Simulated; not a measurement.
# Calculated records

**Rock-salt KCl, displaced supercell (64 atoms) in motion**

The cell holds 64 atoms: 32 K and 32 Cl. Its edges and angles: a = 12.587 Å, b = 12.587 Å, c = 12.586 Å, α = 90.0°, β = 90.0°, γ = 88.3°. It derives from KCl (rock-salt), repeated 2×2×2. rock-salt KCl (a = 6.293 A), 2 x 2 x 2 conventional cells, xy shear strain +3 %; every coordinate displaced by a Gaussian of 0.07 A.

| Property | Result |
| --- | --- |
| method | Kohn-Sham DFT, PBE, PAW (set soft_2), plane waves |
| program | unnamed code |
| settings of one run | cutoff 420 eV, 1×1×1 k-mesh, fixed occupations, threads 4, repeats 1×1×1 |
| cost | 3 runs, 28 min in all on 4 threads of Arm Neoverse V2, shared host (the runs of this entry) |
| notes | One k-point samples the zone, so gaps and level spacings can miss the band edges. The pressure of 1.5 GPa is that of one thermal frame at a volume set beforehand, without the kinetic term. Only the Γ point is sampled, in a cell whose shortest periodic width is 13 Å. |
| mean temperature, second half | 410 K |
| temperature swing, second half | 65.26 K |
| slope of the conserved energy against time, by least squares | 0.0359 meV/atom/ps |
| free energy per atom | -1310.5457 eV/atom |
| density | 1.987 g/cm³ |
| pressure | 1.543 GPa |
| r.m.s. force component | 0.305 eV/Å |
| spacing of highest filled and lowest empty level | 4.513 eV |
| wall time of the 3 DFT runs | 28 min |

Over the second half of 500 fs the temperature averages 410 K with swings of 65 K r.m.s. The conserved energy stays within 0.031 meV/atom, peak to peak. The run spans 0.50 ps, too short for its means to be equilibrium values.

[Hosts, paths, dates, database ids (printed as entryN), source tags and the programs' standing remarks are cut or masked in the printed files.]
